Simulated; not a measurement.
**A vacancy of N at several sites of random wurtzite alloy of AlN and GaN (72 atoms)**

Aim: make a vacancy of N at several sites of random wurtzite alloy of AlN and GaN (72 atoms), relax each, and compare their energies.

Method: Kohn-Sham DFT, PBE, PAW (set soft_2), plane waves.

### 1. Set-up

The cell holds 72 atoms: 18 Ga, 36 N and 18 Al. Its edges and angles: a = 9.451 Å, b = 9.452 Å, c = 10.167 Å, α = 90.0°, β = 90.0°, γ = 120.0°. It derives from AlN (wurtzite) and GaN, repeated 3×3×2. Wurtzite AlN, 3 x 3 x 2 conventional cells, 18 of 36 Al sites given to Ga at random (x = 0.500), lattice by Vegard's rule (a = 3.151 Å, c = 5.083 Å); not relaxed, displaced by a Gaussian of 0.02 Å.

As a file:

```cif
data_structure
_symmetry_space_group_name_H-M 'P 1'
_symmetry_Int_Tables_number 1
_cell_length_a 9.4515
_cell_length_b 9.4515
_cell_length_c 10.1670
_cell_angle_alpha 90.000
_cell_angle_beta 90.000
_cell_angle_gamma 120.000
_cell_volume 786.55
loop_
_atom_site_label
_atom_site_type_symbol
_atom_site_fract_x
_atom_site_fract_y
_atom_site_fract_z
_atom_site_occupancy
Ga1 Ga 0.00176 0.00211 0.00106 1
N2 N 0.11097 0.22510 0.06062 1
Al3 Al 0.11106 0.22216 0.24812 1
N4 N 0.99676 0.00158 0.30909 1
Ga5 Ga 0.00144 0.00161 0.49912 1
N6 N 0.10949 0.22445 0.56065 1
Al7 Al 0.11061 0.22396 0.74724 1
N8 N 0.00299 0.00472 0.80929 1
Al9 Al 0.99935 0.33638 0.00045 1
N10 N 0.10478 0.55228 0.06044 1
Al11 Al 0.10872 0.55463 0.24850 1
N12 N 0.99881 0.33457 0.31098 1
Ga13 Ga 0.00175 0.33776 0.49645 1
N14 N 0.11027 0.55477 0.56137 1
Al15 Al 0.10680 0.55212 0.74992 1
N16 N 0.99953 0.33497 0.80953 1
Ga17 Ga 0.99627 0.66497 0.99734 1
N18 N 0.11083 0.88759 0.05853 1
Al19 Al 0.10930 0.88932 0.25380 1
N20 N 0.99679 0.66459 0.30958 1
Ga21 Ga 0.99399 0.66391 0.50258 1
N22 N 0.11147 0.88868 0.56243 1
Ga23 Ga 0.11451 0.89011 0.74908 1
N24 N 0.00173 0.67033 0.80737 1
Al25 Al 0.33721 0.00105 0.00055 1
N26 N 0.44714 0.22273 0.05965 1
Al27 Al 0.44668 0.22706 0.24818 1
N28 N 0.33067 0.99882 0.31206 1
Ga29 Ga 0.33366 0.99806 0.50205 1
N30 N 0.44485 0.21935 0.55835 1
Al31 Al 0.44530 0.22201 0.74904 1
N32 N 0.33176 0.00002 0.81229 1
Al33 Al 0.33673 0.33259 0.99940 1
N34 N 0.44571 0.55826 0.06161 1
Al35 Al 0.44396 0.55232 0.24908 1
N36 N 0.33442 0.33683 0.31319 1
Ga37 Ga 0.33647 0.33560 0.50216 1
N38 N 0.44980 0.56218 0.55989 1
Al39 Al 0.45067 0.55957 0.75188 1
N40 N 0.33564 0.33571 0.80721 1
Ga41 Ga 0.32955 0.66641 0.99886 1
N42 N 0.44430 0.88882 0.06515 1
Al43 Al 0.44165 0.88615 0.25007 1
N44 N 0.33176 0.66652 0.30973 1
Al45 Al 0.33231 0.66556 0.50026 1
N46 N 0.44089 0.88823 0.56177 1
Ga47 Ga 0.44651 0.89163 0.74881 1
N48 N 0.33696 0.66970 0.80947 1
Ga49 Ga 0.67041 0.00343 0.00180 1
N50 N 0.78069 0.22516 0.05707 1
Ga51 Ga 0.77936 0.22243 0.24834 1
N52 N 0.66831 0.99814 0.31209 1
Ga53 Ga 0.66786 0.00380 0.50263 1
N54 N 0.77527 0.22583 0.56283 1
Ga55 Ga 0.78244 0.22056 0.75351 1
N56 N 0.66852 0.00351 0.81044 1
Al57 Al 0.66573 0.33303 0.99825 1
N58 N 0.77682 0.55571 0.06257 1
Al59 Al 0.77486 0.55348 0.24914 1
N60 N 0.66770 0.33260 0.30897 1
Ga61 Ga 0.66504 0.33264 0.49682 1
N62 N 0.77951 0.55819 0.56107 1
Al63 Al 0.77555 0.55488 0.74887 1
N64 N 0.66476 0.33155 0.81170 1
Ga65 Ga 0.66553 0.66649 0.00159 1
N66 N 0.78172 0.89614 0.06001 1
Ga67 Ga 0.77632 0.88645 0.24942 1
N68 N 0.66815 0.66564 0.31002 1
Al69 Al 0.66676 0.66091 0.50286 1
N70 N 0.78007 0.88809 0.55650 1
Ga71 Ga 0.77718 0.88965 0.74874 1
N72 N 0.66421 0.66569 0.81029 1
```

What the set-up can't give: Sampling is at Γ alone, for a cell whose shortest periodic width is 8 Å.

### 2. Single point at the start

A single point comes first, to see the forces before anything moves.

input.yaml reads:

```yaml
crystal:
  lattice:
    - [9.4515, 0.0, 0.0]
    - [-4.72575, 8.18524, 0.0]
    - [0.0, 0.0, 10.167]
  atoms:
    - { symbol: Ga, position: [0.00176, 0.00211, 0.00106] }
    - { symbol: "N", position: [0.11097, 0.2251, 0.06062] }
    - { symbol: Al, position: [0.11106, 0.22216, 0.24812] }
    - { symbol: "N", position: [0.99676, 0.00158, 0.30909] }
    - { symbol: Ga, position: [0.00144, 0.00161, 0.49912] }
    - { symbol: "N", position: [0.10949, 0.22445, 0.56065] }
    - { symbol: Al, position: [0.11061, 0.22396, 0.74724] }
    - { symbol: "N", position: [0.00299, 0.00472, 0.80929] }
    - { symbol: Al, position: [0.99935, 0.33638, 0.00045] }
    - { symbol: "N", position: [0.10478, 0.55228, 0.06044] }
    - { symbol: Al, position: [0.10872, 0.55463, 0.2485] }
    - { symbol: "N", position: [0.99881, 0.33457, 0.31098] }
    - { symbol: Ga, position: [0.00175, 0.33776, 0.49645] }
    - { symbol: "N", position: [0.11027, 0.55477, 0.56137] }
    - { symbol: Al, position: [0.1068, 0.55212, 0.74992] }
    - { symbol: "N", position: [0.99953, 0.33497, 0.80953] }
    - { symbol: Ga, position: [0.99627, 0.66497, 0.99734] }
    - { symbol: "N", position: [0.11083, 0.88759, 0.05853] }
    - { symbol: Al, position: [0.1093, 0.88932, 0.2538] }
    - { symbol: "N", position: [0.99679, 0.66459, 0.30958] }
    - { symbol: Ga, position: [0.99399, 0.66391, 0.50258] }
    - { symbol: "N", position: [0.11147, 0.88868, 0.56243] }
    - { symbol: Ga, position: [0.11451, 0.89011, 0.74908] }
    - { symbol: "N", position: [0.00173, 0.67033, 0.80737] }
    - { symbol: Al, position: [0.33721, 0.00105, 0.00055] }
    - { symbol: "N", position: [0.44714, 0.22273, 0.05965] }
    - { symbol: Al, position: [0.44668, 0.22706, 0.24818] }
    - { symbol: "N", position: [0.33067, 0.99882, 0.31206] }
    - { symbol: Ga, position: [0.33366, 0.99806, 0.50205] }
    - { symbol: "N", position: [0.44485, 0.21935, 0.55835] }
    - { symbol: Al, position: [0.4453, 0.22201, 0.74904] }
    - { symbol: "N", position: [0.33176, 2.0e-05, 0.81229] }
    - { symbol: Al, position: [0.33673, 0.33259, 0.9994] }
    - { symbol: "N", position: [0.44571, 0.55826, 0.06161] }
    - { symbol: Al, position: [0.44396, 0.55232, 0.24908] }
    - { symbol: "N", position: [0.33442, 0.33683, 0.31319] }
    - { symbol: Ga, position: [0.33647, 0.3356, 0.50216] }
    - { symbol: "N", position: [0.4498, 0.56218, 0.55989] }
    - { symbol: Al, position: [0.45067, 0.55957, 0.75188] }
    - { symbol: "N", position: [0.33564, 0.33571, 0.80721] }
    - { symbol: Ga, position: [0.32955, 0.66641, 0.99886] }
    - { symbol: "N", position: [0.4443, 0.88882, 0.06515] }
    - { symbol: Al, position: [0.44165, 0.88615, 0.25007] }
    - { symbol: "N", position: [0.33176, 0.66652, 0.30973] }
    - { symbol: Al, position: [0.33231, 0.66556, 0.50026] }
    - { symbol: "N", position: [0.44089, 0.88823, 0.56177] }
    - { symbol: Ga, position: [0.44651, 0.89163, 0.74881] }
    - { symbol: "N", position: [0.33696, 0.6697, 0.80947] }
    - { symbol: Ga, position: [0.67041, 0.00343, 0.0018] }
    - { symbol: "N", position: [0.78069, 0.22516, 0.05707] }
    - { symbol: Ga, position: [0.77936, 0.22243, 0.24834] }
    - { symbol: "N", position: [0.66831, 0.99814, 0.31209] }
    - { symbol: Ga, position: [0.66786, 0.0038, 0.50263] }
    - { symbol: "N", position: [0.77527, 0.22583, 0.56283] }
    - { symbol: Ga, position: [0.78244, 0.22056, 0.75351] }
    - { symbol: "N", position: [0.66852, 0.00351, 0.81044] }
    - { symbol: Al, position: [0.66573, 0.33303, 0.99825] }
    - { symbol: "N", position: [0.77682, 0.55571, 0.06257] }
    - { symbol: Al, position: [0.77486, 0.55348, 0.24914] }
    - { symbol: "N", position: [0.6677, 0.3326, 0.30897] }
    - { symbol: Ga, position: [0.66504, 0.33264, 0.49682] }
    - { symbol: "N", position: [0.77951, 0.55819, 0.56107] }
    - { symbol: Al, position: [0.77555, 0.55488, 0.74887] }
    - { symbol: "N", position: [0.66476, 0.33155, 0.8117] }
    - { symbol: Ga, position: [0.66553, 0.66649, 0.00159] }
    - { symbol: "N", position: [0.78172, 0.89614, 0.06001] }
    - { symbol: Ga, position: [0.77632, 0.88645, 0.24942] }
    - { symbol: "N", position: [0.66815, 0.66564, 0.31002] }
    - { symbol: Al, position: [0.66676, 0.66091, 0.50286] }
    - { symbol: "N", position: [0.78007, 0.88809, 0.5565] }
    - { symbol: Ga, position: [0.77718, 0.88965, 0.74874] }
    - { symbol: "N", position: [0.66421, 0.66569, 0.81029] }
kpoints:
  mp_grid: { grid: [1, 1, 1] }
hamiltonian:
  xc: pbe
scf:
  occupations: { method: fermi_dirac, width: 0.025 }
output:
  forces: true
```

Launch:

```sh
$ dft run input.yaml --threads 4 --pin off --max-ram 8192MiB --backend cpu --events-out ev --progress --plain --runs-dir out
```

Numbers of over 12 decimals in the logs are rounded to 6 here.

Output:

```text
Engine: dft, aarch64-unknown-linux-gnu
Pseudopotentials: kind: paw
Pseudopotential: Ga, paw, valence charge 13, recommended cutoff 420 eV (normal), Ga.paw
Pseudopotential: N, paw, valence charge 5, recommended cutoff 420 eV (normal), N.paw
Pseudopotential: Al, paw, valence charge 3, recommended cutoff 420 eV (normal), Al.paw
[... 5 lines on functional and potentials left out ...]
Crystal: 72 atoms, lattice volume = 786.548 Å³
Basis set: ecut = 420 eV, 15357 PW (Γ), exchange–correlation on 128×128×144 points (8 copies of the dense FFT grid, shifted against one another)
Bands: 306, of which v1, the nominal top of the filled ones, is band 234 counted from 1 (233 counted from 0)
Symmetry: 1 space group operations
Space group: P1 (ITA 1), of the structure as read, at distance tolerance 9.2e-5 Å
k-points: 1
[... 7 lines on functional and potentials left out ...]
Initial density: superposition of atomic densities (neutral atoms: chi_scale 0, normalization atom), corrected by the library's trained network
Initial wavefunctions: pseudopotential atomic-orbital guess
Functional: x = pbe(κ = 0.804, μ = 0.219515), c = pbe(β = 0.066725)
SCF iter   1: F=—  HF=-91652.464266 eV  |F-HF|=—  |Δ(HF+E_count)|=         —  Δρ=4.89e-3  dr2=2.00e-1  ethr=1.77e-3  ⟨swp⟩=6.0  Hψ=1211  notcnv=0  defer=5
preconditioner: auto → Resta (q_TF=auto, 2.502 Å⁻¹)  ε∞=4.4  [insulator: Δε(μ)=2.924 eV  Ē_g=15.591 eV  σ=0.025 eV  W_gap=1.00  n_scr=212 (ndim 8)  ℏωp=28.6 eV  f_vac=0.000  D(μ)=0.00/eV (n_scr^D=0)  ε∞_Penn≈4.4]
SCF iter   2: F=—  HF=-91652.420744 eV  |F-HF|=—  |Δ(HF+E_count)|=   4.35e-2  Δρ=1.99e-3  dr2=2.23e-2  ethr=4.26e-5  ⟨swp⟩=2.0  Hψ=588  notcnv=0  defer=66
SCF iter   3: F=—  HF=-91652.421105 eV  |F-HF|=—  |Δ(HF+E_count)|=   3.61e-4  Δρ=9.28e-4  dr2=6.16e-3  ethr=4.76e-6  ⟨swp⟩=1.0  Hψ=240  notcnv=0  defer=31
automatic band count: iteration 3 solves 271 bands in place of 306: the levels show a gap, and the empty bands left out lie too high to hold charge; the band table lists the bands solved (type scf.n_extra_bands for more)
SCF iter   4: F=—  HF=-91652.421990 eV  |F-HF|=—  |Δ(HF+E_count)|=   8.86e-4  Δρ=2.17e-4  dr2=3.34e-4  ethr=1.32e-6  ⟨swp⟩=2.0  Hψ=348  notcnv=0  defer=31
SCF iter   5: F=—  HF=-91652.421931 eV  |F-HF|=—  |Δ(HF+E_count)|=   5.91e-5  Δρ=1.01e-4  dr2=6.10e-5  ethr=7.15e-8  ⟨swp⟩=2.0  Hψ=474  notcnv=0  defer=31
SCF iter   6: F=—  HF=-91652.420333 eV  |F-HF|=—  |Δ(HF+E_count)|=   1.60e-3  Δρ=3.49e-5  dr2=1.00e-5  ethr=1.30e-8  ⟨swp⟩=2.0  Hψ=505  notcnv=0  defer=31
SCF iter   7: F=—  HF=-91652.420336 eV  |F-HF|=—  |Δ(HF+E_count)|=   2.70e-6  Δρ=1.16e-5  dr2=9.56e-7  ethr=2.14e-9  ⟨swp⟩=2.0  Hψ=474  notcnv=0  defer=31
SCF iter   8: F=-91652.420336 eV  HF=-91652.420336 eV  |F-HF|=2.83e-8  |Δ(HF+E_count)|=   3.82e-7  Δρ=2.83e-6  dr2=6.74e-8  ethr=2.14e-11  ⟨swp⟩=2.0  Hψ=982  notcnv=0
SCF 1 converged in 8 iterations: F = -91652.420336 eV  dr2 = 6.74e-8
  greatest PAW one-centre occupation: 0.995 electrons in one spin orbital (limit 2), on the Ga atom at site 22 (counted from 0), in its partial waves of l = 2
SCF converged after 8 iterations
Free energy (F): -91652.420336 eV
Harris-Foulkes:  -91652.420336 eV  (|F-HF|=2.83e-8)
Internal energy: -91652.420336 eV  (E = F + TS)
E sigma→0 (E₀):  -91652.420336 eV
Fermi energy:    10.079061 eV
--- Per-component energies (eV) ---
  E_band       = 73.721255
  E_kinetic    = 7338.999176
  E_local      = -48876.246190  (includes V_loc(G=0)·N_el)
  E_nonlocal   = 9536.380100
  E_hartree    = 22366.855316
  E_xc         = -4153.320541
  E_vxc        = -4361.140162  (∫ρ·V_xc dr)
  E_paw        = -48883.775320  (= ΣΔE_a)
  E_vpaw       = -8297.984260  (= ΣTr[D̂ρ^β])
  E_aug_tail   = 0.002213  (compensation charges beyond the density's cutoff)
  E_ewald      = -28981.315091
  E_smearing   = -0.000000  (= −TS)
  E_closure    = -0.000000  (closes the sum)
  Σ components = -91652.420336   (vs F -91652.420336, Δ=0.00e0)
--- Forces (eV/Å), atoms counted from 1 ---
  atom   1  Ga     0.31608120     0.01199242    -0.47497585
  atom   2  N      0.44192637     1.13140294     0.15277639
  atom   3  Al    -0.15986358     0.16451034     0.46498445
  atom   4  N      1.46427162     0.54279207    -0.55342028
  atom   5  Ga     0.03029708     0.02770982    -0.00731483
  atom   6  N      0.43374280     0.09093476     0.65163873
  atom   7  Al     0.27480585     0.09203872     0.48366045
  atom   8  N     -0.20364715     0.47366978    -0.25962894
  atom   9  Al     0.48670863    -0.41555672    -0.23725560
  atom  10  N      0.43290571    -0.37780462     0.46441786
  atom  11  Al    -0.01297476     0.35553459     0.42009876
  atom  12  N      1.14133259     0.36328416    -1.28895302
  atom  13  Ga    -0.36763752    -0.61154487     0.61379963
  atom  14  N      0.72319765     0.80379820     0.58628439
[...]
atom  71  Ga     0.50784358     0.09979436    -0.12678457
  atom  72  N      0.74479632    -0.39497652    -0.43504523
  max |Σ_I F_I| component: 2.55e-4 eV/Å
```

Run time: 9.4 s. Hardware: 4 threads of Arm Neoverse V1, shared host; peak memory 1 GiB; 25 s of CPU time.

The column dr2 measures how far the density is from self-consistency, as an energy; F and HF (Harris–Foulkes) agree once it is small.

The r.m.s. force at the start is 0.59 eV/Å.

### 3. Relaxation

The atoms are relaxed in the fixed cell, aiming at the force tolerance of the input.

input.yaml reads:

```yaml
crystal:
  lattice:
    - [9.4515, 0.0, 0.0]
    - [-4.72575, 8.18524, 0.0]
    - [0.0, 0.0, 10.167]
  atoms:
    [... the 72 atom lines of step 2 ...]
kpoints:
  mp_grid: { grid: [1, 1, 1] }
hamiltonian:
  xc: pbe
scf:
  occupations: { method: fermi_dirac, width: 0.025 }
output:
  forces: true
relax:
  f_tol: 0.05
  max_steps: 120
```

Output:

```text
[...]
Crystal: 72 atoms, lattice volume = 786.548 Å³
Basis set: ecut = 420 eV, 15357 PW (Γ), exchange–correlation on 128×128×144 points (8 copies of the dense FFT grid, shifted against one another)
Bands: 306, of which v1, the nominal top of the filled ones, is band 234 counted from 1 (233 counted from 0)
Symmetry: 1 space group operations
[...]
k-points: 1
[...]
SCF iter   1: F=—  HF=-91652.464266 eV  |F-HF|=—  |Δ(HF+E_count)|=         —  Δρ=4.89e-3  dr2=2.00e-1  ethr=1.77e-3  ⟨swp⟩=6.0  Hψ=1211  notcnv=0  defer=5
[...]
SCF iter   5: F=—  HF=-91652.420315 eV  |F-HF|=—  |Δ(HF+E_count)|=   4.22e-5  Δρ=1.01e-4  dr2=6.11e-5  ethr=7.15e-8  ⟨swp⟩=2.0  Hψ=474  notcnv=0  defer=66
SCF iter   6: F=-91652.420332 eV  HF=-91652.420333 eV  |F-HF|=1.06e-6  |Δ(HF+E_count)|=   1.79e-5  Δρ=3.41e-5  dr2=9.57e-6  ethr=1.30e-8  ⟨swp⟩=4.0  Hψ=782  notcnv=0
SCF 1 converged in 6 iterations: F = -91652.420332 eV  dr2 = 9.57e-6
[...]
relax step   1: F+E_penalty+E_count = -91652.42033183 eV  Δ(F+E_penalty+E_count) = +0.000e0 eV  max|allowed force component| = 1.735e0 eV/Å  Δτ_max = 0.0000 Å  (6 SCF iters, dr2 threshold 6.25e-5 eV, accepted)
[...]
relax step   2: F+E_penalty+E_count = -91653.69103479 eV  Δ(F+E_penalty+E_count) = -1.271e0 eV  max|allowed force component| = 7.838e-1 eV/Å  Δτ_max = 0.0661 Å  (6 SCF iters, dr2 threshold 1.00e-4 eV, accepted)
[...]
relax step   3: F+E_penalty+E_count = -91654.05798051 eV  Δ(F+E_penalty+E_count) = -3.669e-1 eV  max|allowed force component| = 4.380e-2 eV/Å  Δτ_max = 0.0444 Å  (6 SCF iters, dr2 threshold 3.84e-5 eV, accepted)
[...]
relax step   4: F+E_penalty+E_count = -91654.05798141 eV  Δ(F+E_penalty+E_count) = -9.078e-7 eV  max|allowed force component| = 4.378e-2 eV/Å  Δτ_max = 0.0000 Å  (4 SCF iters, accepted)
SCF converged after 4 iterations
Free energy (F): -91654.057981 eV
[...]
Internal energy: -91654.057981 eV  (E = F + TS)
E sigma→0 (E₀):  -91654.057981 eV
Fermi energy:    10.012324 eV
[...]
Σ components = -91654.057981   (vs F -91654.057981, Δ=0.00e0)
--- Forces (eV/Å), atoms counted from 1 ---
  atom   1  Ga     0.01872009     0.02273576     0.01294554
  atom   2  N     -0.01894301    -0.02553444    -0.00828890
  atom   3  Al     0.01389304     0.01595184    -0.00459480
  atom   4  N     -0.00157945    -0.00720099     0.00499805
[...]
atom  72  N      0.00648239     0.02555538     0.02099553
  max |Σ_I F_I| component: 1.31e-4 eV/Å
--- Relaxed structure (4 steps of the walk, 4 accepted, 0 SCFs on fresh bases) ---
  F+E_penalty+E_count = -91654.05798141 eV   max|allowed force component| = 4.378e-2 eV/Å
  atoms:
    - { symbol: Ga, position: [0.00257842, 0.0025615, 0.00021695] }
    - { symbol: N, position: [0.114784, 0.229078, 0.060977] }
    - { symbol: Al, position: [0.113566, 0.224552, 0.247899] }
    - { symbol: N, position: [1.006683, 0.0045732, 0.305050] }
[...]
- { symbol: N, position: [0.663215, 0.661231, 0.806426] }
```

It took 20 s on 4 threads; peak memory 1.1 GiB.

The relaxation converged after 4 steps, 1.64 eV below its start, with a largest force component of 0.044 eV/Å.

(Part 1 of 3 ends here.)

[Logs are printed without paths, hosts, clocks, repeated set-up lines and the standing remarks that a program may print on its own settings, such as how far it seeks lower states.]

[Hosts, paths, dates, database ids (printed as entryN), source tags and the programs' standing remarks are cut or masked in the printed files.]
